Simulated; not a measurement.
# Electron–phonon scattering in VW2 in the C11b ordering, part 3 of 4

How good a conductor is VW2 in the C11b ordering when only phonons scatter, and how much computing does the answer need?

DFT LDA, scalar-relativistic, plane waves, PAW.

So far, log mean phonon energy ħω_log (meV): step 7 (electron–phonon run: q 2×2×2, k 6×6×6, scattering 8×8×8) 22.7. The relaxed cell has a = 3.067, c = 9.167 Å (conventional setting).

The structure was built from a prototype and need not be the compound's stable phase.

### 8. Coupling and resistivity: q 2×2×2, k 8×8×8, scattering 12×12×12

The next rung changes the k mesh of the density and its response; the scattering mesh, which samples the Fermi surface.

Input file input.yaml:

```yaml
crystal:
  lattice:
    - [3.0674551834, 0.0, 0.0]
    - [0.0, 3.0674551834, 0.0]
    - [1.5337275917, 1.5337275917, 4.5836856212]
  atoms:
    - { symbol: V, position: [0.0, 0.0, 0.0] }
    - { symbol: W, position: [0.6641542877, 0.6641542877, 0.6716914246] }
    - { symbol: W, position: [0.3358457123, 0.3358457123, 0.3283085754] }
kpoints:
  mp_grid: { grid: [8, 8, 8] }
hamiltonian:
  xc: lda
scf:
  occupations: { method: methfessel_paxton, width: 0.2 }
output:
  eigenvalues: true
phonons:
  method: dfpt
  qmesh: [2, 2, 2]
  temperatures: { t_max: 1000, t_step: 50 }
  qpath:
    path:
      - [[0.0, 0.0, 0.0], [0.5, 0.5, 0.5], [0.5, 0.5, 0.75], [0.5, 0.0, 0.5], [0.0, 0.0, 0.0], [0.0, 0.0, 0.5], [0.44401949, 0.0, 0.72200975]]
      - [[0.55598051, 0.0, 0.27799025], [0.0, 0.0, 0.0]]
      - [[0.5, 0.5, 0.5], [0.55598051, 0.44401949, 0.5]]
      - [[0.44401949, 0.44401949, 0.94401949], [0.0, 0.0, 0.5]]
    npoints: 10
  electrical_resistivity:
    mesh: [12, 12, 12]
    temperatures: [20.0, 50.0, 77.0, 100.0, 150.0, 200.0, 300.0, 400.0, 600.0, 800.0]
```

Run with:

```sh
$ dft run input.yaml --threads 4 --pin off --max-ram 8192MiB --backend cpu --events-out ev --progress --plain --runs-dir out
```

Numbers of over 12 decimals in the logs are rounded to 6 here.

What it wrote:

```text
[...]
Crystal: 3 atoms, lattice volume = 43.129 Å³
Basis set: ecut = 420 eV, 859 PW (Γ), exchange–correlation on 72×72×72 points (8 copies of the dense FFT grid, shifted against one another)
Bands: 25, of which v1, the nominal top of the filled ones, is band 21 counted from 1 (20 counted from 0)
Symmetry: 16 space group operations
k-points: 59 of 512
[...]
400.00      5.4793e0              no      5.3694e0      5.3694e0      5.6991e0        5.7789e0          5.7596e0
    600.00      8.5702e0              no      8.3852e0      8.3852e0      8.9403e0        9.0456e0          8.9919e0
    800.00      1.1680e1              no      1.1406e1      1.1406e1      1.2228e1        1.2367e1          1.2244e1
[...]
vibrations of 8 cells: unjudged by the run; compare a larger repeat
[...]
[key lines of the parts left out:]
SCF converged after 9 iterations
Free energy (F): -23120.438083 eV
Fermi energy:    21.268684 eV
```

Run time: 2.1 min. Hardware: 4 threads of Intel Xeon Platinum 8375C at 2.90GHz (Ice Lake), shared host; peak memory 1.4 GiB; 7.9 min of CPU time.

This step gave:

| Item | Value |
| --- | --- |
| zero point energy | 0.1110 eV/cell |
| highest frequency, solved or plainly interpolated | 319.1 cm⁻¹ |
| resistivity at 300 K | 3.917 μΩ cm, mean of the axes |
| coupling constant λ | 0.1809 |
| density of states at the Fermi level | 0.5935 states/eV a spin and cell |
| log mean phonon energy ħω_log | 22.5 meV |
| transport coupling constant λ_tr | 0.1834, 0.1834, 0.1821 (xx, yy, zz) |
| Drude plasma energy | 7.17, 7.17, 6.929 eV (xx, yy, zz) |
| resistivity times mean free path | 8.376, 8.376, 8.9 × 10⁻¹⁶ Ω m² (xx, yy, zz) |
| second-moment phonon energy ħω₂ | 26.2 meV, from the broadened α²F curve |

By its own test the run is not converged in the mesh. λ = 0.181 and 3.92 μΩ cm at 300 K, against 0.201 and 4.16 in the run with q 2×2×2, k 6×6×6, scattering 8×8×8 (-10.1 % and -5.9 %). N(E_F) moves by -12.6 % and the coupling-weighted phonon energy by -0.5 %; λ goes as N/ω², which would give -11.6 % if the matrix elements stayed. The run's own test puts 26 % between its two finest meshes on the component of the resistivity at 300 K that moves most, more than that change.

### 9. Resistivity: other temperatures

The coarse run is repeated with another list of temperatures.

Edit input.yaml of step 8 so:

```diff
@@ -10,3 +10,3 @@
 kpoints:
-  mp_grid: { grid: [8, 8, 8] }
+  mp_grid: { grid: [6, 6, 6] }
 hamiltonian:
@@ -29,3 +29,4 @@
   electrical_resistivity:
-    mesh: [12, 12, 12]
-    temperatures: [20.0, 50.0, 77.0, 100.0, 150.0, 200.0, 300.0, 400.0, 600.0, 800.0]
+    mesh: [8, 8, 8]
+    temperatures: [100.0, 300.0, 500.0, 700.0, 900.0, 1100.0, 1300.0]
+  electron_occupations: "off"
```

What it wrote:

```text
[...]
Crystal: 3 atoms, lattice volume = 43.129 Å³
Basis set: ecut = 420 eV, 859 PW (Γ), exchange–correlation on 72×72×72 points (8 copies of the dense FFT grid, shifted against one another)
Bands: 25, of which v1, the nominal top of the filled ones, is band 21 counted from 1 (20 counted from 0)
Symmetry: 16 space group operations
k-points: 30 of 216
[...]
SCF iter   1: F=—  HF=-23120.459428 eV  |F-HF|=—  |Δ(HF+E_count)|=         —  Δρ=1.15e-2  dr2=7.73e-2  ethr=1.77e-3  ⟨swp⟩=5.2  Hψ=6456  notcnv=0
[...]
SCF iter   9: F=-23120.452923 eV  HF=-23120.452923 eV  |F-HF|=1.09e-11  |Δ(HF+E_count)|=  3.64e-12  S|Δr|=    0.00e0  Δρ=4.30e-8  dr2=9.91e-13  ethr=1.00e-12  ⟨swp⟩=9.5  Hψ=3637  notcnv=0
SCF 1 converged in 9 iterations: F = -23120.452923 eV  dr2 = 9.91e-13
[...]
Bands: 29, of which v1, the nominal top of the filled ones, is band 21 counted from 1 (20 counted from 0)
SCF iter   1: F=—  HF=-23120.459428 eV  |F-HF|=—  |Δ(HF+E_count)|=         —  Δρ=1.15e-2  dr2=7.73e-2  ethr=1.77e-3  ⟨swp⟩=5.2  Hψ=3398  notcnv=0
[...]
SCF iter   9: F=-23120.452923 eV  HF=-23120.452923 eV  |F-HF|=3.64e-12  |Δ(HF+E_count)|=  3.64e-12  S|Δr|=    0.00e0  Δρ=4.27e-8  dr2=9.85e-13  ethr=1.00e-12  ⟨swp⟩=2.5  Hψ=1577  notcnv=0
SCF 2 converged in 9 iterations: F = -23120.452923 eV  dr2 = 9.85e-13
[...]
SCF converged after 9 iterations
[...]
Free energy (F): -23120.452923 eV
[...]
Internal energy: -23120.450239 eV  (E = F + TS)
E sigma→0 (E₀):  -23120.452252 eV
Entropy (-TS):   -0.002684 eV (-0.895 meV/atom)
Fermi energy:    21.161581 eV
[...]
--- Band table (eV; the first three rows and the last of 30) ---
  k-point 0: bands = [... 17 lower, 20.8205, 20.8337, 20.8337, 22.6218, 22.6218, 22.9568, 22.9568, 23.7006, ... 4 higher]
  k-point 1: bands = [... 17 lower, 20.7760, 20.7760, 20.9472, 21.8205, 21.8205, 23.4343, 23.5504, 23.7781, ... 4 higher]
  k-point 2: bands = [... 17 lower, 20.6386, 20.6386, 21.2870, 21.2870, 21.3170, 22.5177, 22.7152, 23.9508, ... 4 higher]
  k-point 29: bands = [... 17 lower, 19.4144, 19.6106, 21.2814, 22.2754, 23.4233, 23.5136, 24.1416, 25.3131, ... 4 higher]
[...]
ASR residual: 1.394e-5 → 0.000e0 eV/Å²; symmetrization residual: 1.425e-7 eV/Å²
  ASR residual per site (eV/Å²): 1.39e-5 8.78e-6 8.78e-6
  Γ frequencies (cm⁻¹): 0.00 0.00 0.00 168.57 168.57 214.78 226.08 226.08 315.94
--- Phonons (arbitrary-q DFPT): 4 irreducible q on the 2×2×2 mesh ---
[...]
interpolated dispersion: 94 rows × 9 modes
[...]
--- Electrical resistivity: potentials and phonons of a 2×2×2 supercell ---
[...]
at the Fermi level of each mesh (of a tensor a third of its trace):
[...]
8×8×8                     0.6787              7.2076    0.2013    0.2040          22.718
          4×4×4                     0.7157              5.5927    0.2102    0.2155          23.447
  resistivity on the deck's mesh, µΩ·cm:
[...]
100.00     7.1851e-1              no     7.0056e-1     7.0056e-1     7.5441e-1       8.3232e-1         7.6686e-1
    300.00      4.1621e0              no      4.0316e0      4.0316e0      4.4230e0        4.3587e0          4.3517e0
    500.00      7.3743e0              no      7.1338e0      7.1338e0      7.8554e0        7.7170e0          7.7027e0
    700.00      1.0543e1              no      1.0190e1      1.0190e1      1.1249e1        1.1060e1          1.1013e1
    900.00      1.3744e1              no      1.3276e1      1.3276e1      1.4680e1        1.4475e1          1.4358e1
   1100.00      1.7020e1              no      1.6436e1      1.6436e1      1.8190e1        1.8021e1          1.7784e1
   1300.00      2.0390e1              no      1.9690e1      1.9690e1      2.1792e1        2.1740e1          2.1307e1
[...]
vibrations of 8 cells: unjudged by the run; compare a larger repeat
[...]
```

It took 97 s on 4 threads; peak memory 0.82 GiB; 5.7 min of CPU time.

Numbers from this step:

| Item | Value |
| --- | --- |
| zero point energy | 0.1111 eV/cell |
| highest frequency, solved or plainly interpolated | 320.8 cm⁻¹ |
| resistivity at 300 K | 4.162 μΩ cm, mean of the axes |
| coupling constant λ | 0.2013 |
| density of states at the Fermi level | 0.6787 states/eV a spin and cell |
| log mean phonon energy ħω_log | 22.72 meV |
| transport coupling constant λ_tr | 0.2045, 0.2045, 0.2031 (xx, yy, zz) |
| Drude plasma energy | 7.337, 7.337, 6.941 eV (xx, yy, zz) |
| resistivity times mean free path | 7.858, 7.858, 8.35 × 10⁻¹⁶ Ω m² (xx, yy, zz) |
| second-moment phonon energy ħω₂ | 26.34 meV, from the broadened α²F curve |

The Eliashberg function α²F has structure finer than the step of the table below, so its rows give means over 1 meV, whole bins alone (the curve runs from 0.155 to 39.6 meV). Peaks (meV: height): α²F 20.6: 0.189, 24.0: 0.149, 36.2: 0.556; α²F tr 20.6: 0.207, 24.0: 0.172, 36.2: 0.595.

Table of Eliashberg function α²F by phonon energy; means over each step:

```
phonon energy (meV)      α²F   α²F tr
                  1        0        0
                  2   7.2e-5   8.7e-6
                  3   3.3e-4   1.1e-4
                  4  0.00101   3.5e-4
                  5  0.00208   8.5e-4
                  6  0.00318  0.00166
                  7  0.00443  0.00296
                  8  0.00609  0.00511
                  9  0.00894  0.00867
                 10   0.0132   0.0134
                 11   0.0164   0.0172
                 12   0.0189   0.0201
                 13   0.0220   0.0226
                 14   0.0270   0.0262
                 15   0.0362   0.0332
                 16   0.0598   0.0516
                 17   0.0744   0.0677
                 18   0.0777   0.0743
                 19    0.127    0.110
                 20    0.151    0.146
                 21    0.114    0.132
                 22   0.0456   0.0516
                 23   0.0508   0.0577
                 24    0.129    0.149
                 25    0.129    0.136
                 26   0.0459   0.0395
                 27   4.0e-4   2.7e-4
                 28  0.00124   7.6e-4
                 29   0.0114  0.00864
                 30   0.0799   0.0663
                 31   0.0925   0.0956
                 32   0.0773   0.0915
                 33   0.0774   0.0985
                 34   0.0786   0.0998
                 35    0.113    0.129
                 36    0.334    0.342
                 37    0.195    0.213
                 38    0.172    0.181
                 39   0.0912   0.0814
```

Resistivity, by row:

```
T (K)  ρ_xx (μΩ cm)    ρ_yy    ρ_zz  ρ by Ziman's lowest order, mean  ρ by relaxation times, mean  within 2 % of the coarser mesh
  100        0.7006  0.7006  0.7544                           0.8323                       0.7669                              no
  300         4.032   4.032   4.423                            4.359                        4.352                              no
  500         7.134   7.134   7.855                            7.717                        7.703                              no
  700         10.19   10.19   11.25                            11.06                        11.01                              no
  900         13.28   13.28   14.68                            14.47                        14.36                              no
 1100         16.44   16.44   18.19                            18.02                        17.78                              no
 1300         19.69   19.69   21.79                            21.74                        21.31                              no
```

By its own test the run is not converged in the mesh. λ = 0.201 and 4.16 μΩ cm at 300 K, against 0.201 and 4.16 in the run with q 2×2×2, k 6×6×6, scattering 8×8×8 (+0.0 % and +0.0 %).

### 10. Coupling and resistivity: q 3×3×3, k 9×9×9, scattering 16×16×16

The next rung changes the q mesh, which sets the reach of the force constants and couplings; the k mesh of the density and its response; the scattering mesh, which samples the Fermi surface; the phonon self-energy between the q points, now taken in.

Edit input.yaml of step 9 so:

```diff
@@ -10,3 +10,3 @@
 kpoints:
-  mp_grid: { grid: [6, 6, 6] }
+  mp_grid: { grid: [9, 9, 9] }
 hamiltonian:
@@ -19,3 +19,3 @@
   method: dfpt
-  qmesh: [2, 2, 2]
+  qmesh: [3, 3, 3]
   temperatures: { t_max: 1000, t_step: 50 }
@@ -29,4 +29,3 @@
   electrical_resistivity:
-    mesh: [8, 8, 8]
-    temperatures: [100.0, 300.0, 500.0, 700.0, 900.0, 1100.0, 1300.0]
-  electron_occupations: "off"
+    mesh: [16, 16, 16]
+    temperatures: [20.0, 50.0, 77.0, 100.0, 150.0, 200.0, 300.0, 400.0, 600.0, 800.0]
```

What it wrote:

```text
[...]
Crystal: 3 atoms, lattice volume = 43.129 Å³
Basis set: ecut = 420 eV, 859 PW (Γ), exchange–correlation on 72×72×72 points (8 copies of the dense FFT grid, shifted against one another)
Bands: 25, of which v1, the nominal top of the filled ones, is band 21 counted from 1 (20 counted from 0)
Symmetry: 16 space group operations
k-points: 75 of 729
[...]
600.00      8.1141e0              no      7.8227e0      7.8227e0      8.6967e0        8.5519e0          8.5593e0
    800.00      1.1109e1              no      1.0698e1      1.0698e1      1.1929e1        1.1736e1          1.1699e1
[...]
vibrations of 27 cells: unjudged by the run; compare a larger repeat
[...]
at the force constants' own smearing the fine mesh and the k-points of their solves give squared frequencies that differ by 3.3 % of the larger at the most, at (0, 0, 0)
[key lines of the parts left out:]
SCF converged after 9 iterations
Free energy (F): -23120.460034 eV
Fermi energy:    21.159202 eV
```

Run time: 17 min. Hardware: 4 threads; peak memory 7 GiB; 67 min of CPU time.

Numbers from this step:

```yaml
zero_point_energy: 0.1113 eV/cell
highest_frequency_solved_or_plainly_interpolated: 322 cm⁻¹
debye_temperature_second_moment: 392 K
resistivity_at_300_k: 3.68 μΩ cm, mean of the axes
coupling_constant_lambda: 0.178
density_of_states_at_the_fermi_level: 0.591 states/eV a spin and cell
log_mean_phonon_energy_omega_log: 22.24 meV
transport_coupling_constant_lambda_tr: 0.1766, 0.1766, 0.1791 (xx, yy, zz)
drude_plasma_energy: 7.299, 7.299, 6.963 eV (xx, yy, zz)
resistivity_times_mean_free_path: 8.219, 8.219, 8.911 × 10⁻¹⁶ Ω m² (xx, yy, zz)
second_moment_phonon_energy_omega: 26.13 meV, from the broadened α²F curve
```

By its own test the run is not converged in the mesh. λ = 0.178 and 3.68 μΩ cm at 300 K, against 0.181 and 3.92 in the run with q 2×2×2, k 8×8×8, scattering 12×12×12 (-1.6 % and -6.1 %). The run's own test puts 11 % between its two finest meshes on the component of the resistivity at 300 K that moves most, more than that change. By the run's own test λ moves by 12 % between its two finest scattering meshes.

### 11. The ladder

Times are for 4 threads of Intel Xeon Platinum 8375C at 2.90GHz (Ice Lake), shared host. The series side by side:

```
no.                                    run  resistivity at 300 K (μΩ cm, mean of the axes)  coupling constant λ  log mean phonon energy ħω_log (meV)     time  memory (GiB)
  1     q 2×2×2, k 6×6×6, scattering 8×8×8                                           4.162               0.2013                                22.72     62 s          0.79
  2  q 2×2×2, k 8×8×8, scattering 12×12×12                                           3.917               0.1809                                 22.5  2.1 min           1.4
  3  q 3×3×3, k 9×9×9, scattering 16×16×16                                            3.68                0.178                                22.24   17 min           7.0
```

(Part 3 of 4 ends here.)

[Logs are printed without paths, hosts, clocks, repeated set-up lines and the standing remarks that a program may print on its own settings, such as how far it seeks lower states.]

[Hosts, paths, dates, database ids (printed as entryN), source tags and the programs' standing remarks are cut or masked in the printed files.]
